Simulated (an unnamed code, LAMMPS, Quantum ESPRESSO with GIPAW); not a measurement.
# Si9ZnO19: 17O MQMAS, from peak positions to sites

The model is a silicate glass of 29 atoms, Si9ZnO19, relaxed by DFT; shifts by GIPAW (PBE, against liquid water), field gradients by PAW. The triple-quantum MAS spectrum is simulated at 11.7 T (67.6 MHz, spin 5/2), sheared, with both axes in ppm so that δ_F1 = δ_iso − (10/17) δ_QIS and the centre of gravity δ_F2 = δ_iso + δ_QIS.

```csv
ridge,atoms,δ_F1 (ppm),δ_F2 (ppm)
1,1,91.32,3.81
2,1,85.39,13.93
3,1,82.95,-14.03
4,1,82.92,10.28
5,1,81.97,5.88
6,1,79.31,9.06
7,1,79.28,11.85
8,1,78.86,-7.32
9,1,77.27,-0.02
10,1,75.02,-10.67
11,1,73.87,-5.95
12,1,72.81,-2.02
13,1,72.64,-4.73
14,1,72.62,-5.64
15,1,71.43,-7.84
16,1,71.03,-9.46
17,1,69.56,-11.62
18,1,39.45,-36.52
19,1,36.11,-41.68
```

**Question.** Find δ_iso and P_Q for each ridge.

δ_iso = (17 δ_F1 + 10 δ_F2) / 27 and δ_QIS = (17/27)(δ_F2 − δ_F1) = −6000 (P_Q/ν0)² ppm, with P_Q = |C_Q| (1 + η²/3)^½.

```
ridge  δ_iso (ppm)  P_Q (MHz)  surroundings in the model  mean bond (Å)  bridge angle (°)
    1         58.9       6.47           bridging Si-O-Si          1.626               172
    2         58.9       5.85           bridging Si-O-Si          1.663               119
    3         47.0       6.82           bridging Si-O-Si          1.634               168
    4         56.0       5.90           bridging Si-O-Si          1.639               135
    5         53.8       6.04           bridging Si-O-Si          1.635               139
    6         53.3       5.80           bridging Si-O-Si          1.630               141
    7         54.3       5.68           bridging Si-O-Si          1.655               127
    8         46.9       6.42           bridging Si-O-Si          1.629               145
    9         48.6       6.08           bridging Si-O-Si          1.647               124
   10         43.3       6.41           bridging Si-O-Si          1.630               151
   11         44.3       6.18           bridging Si-O-Si          1.644               129
   12         45.1       5.99           bridging Si-O-Si          1.628               136
   13         44.0       6.09           bridging Si-O-Si          1.622               138
   14         43.6       6.12           bridging Si-O-Si          1.642               125
   15         42.1       6.16           bridging Si-O-Si          1.630               143
   16         41.2       6.21           bridging Si-O-Si          1.647               126
   17         39.5       6.24           bridging Si-O-Si          1.634               131
   18         11.3       6.03          non-bridging Si-O          1.604                 -
   19          7.3       6.10          non-bridging Si-O          1.603                 -
```

The last columns come from the model and can't be read from the spectrum alone. By surroundings the 17O shifts are bridging Si-O-Si: 39.5 to 58.9; non-bridging Si-O: 7.3 to 11.3 ppm. A cell this small, quenched at 20 K/ps, samples local units but gives no reliable shares of them. In tests on four oxide crystals this set-up gave field gradients 4 to 9 % above those of a second PAW code at oxygen, and 6 % below at Al in corundum. The k mesh (2×2×2, shifted) is coarse and was not converged for this cell. The reference line of 17O has a scatter of 5.0 ppm.

Measured cost of this study's runs, whether or not they are used above (PBE, ZnSi9O19, 29 atoms, k-mesh 2×2×2), on shared hosts:

| program | run | cutoff | hardware | wall time |
| --- | --- | --- | --- | --- |
| unnamed code | SCF and fields at the nuclei | 420 eV | 4 threads of Arm Neoverse V2 | 11 s |

Each time is that of one step. Some steps read the files of earlier runs, which need not all be listed here.

[Logs are printed without paths, hosts, clocks, repeated set-up lines and the standing remarks that a program may print on its own settings, such as how far it seeks lower states.]

[Hosts, paths, dates, database ids (printed as entryN), source tags and the programs' standing remarks are cut or masked in the printed files.]

[Where a shifted k mesh is named, it is that of the shielding runs; field gradients and relaxations by the unnamed code can have run on the unshifted mesh.]

[This study's Quantum ESPRESSO runs used a patched development version (8.0dev).]
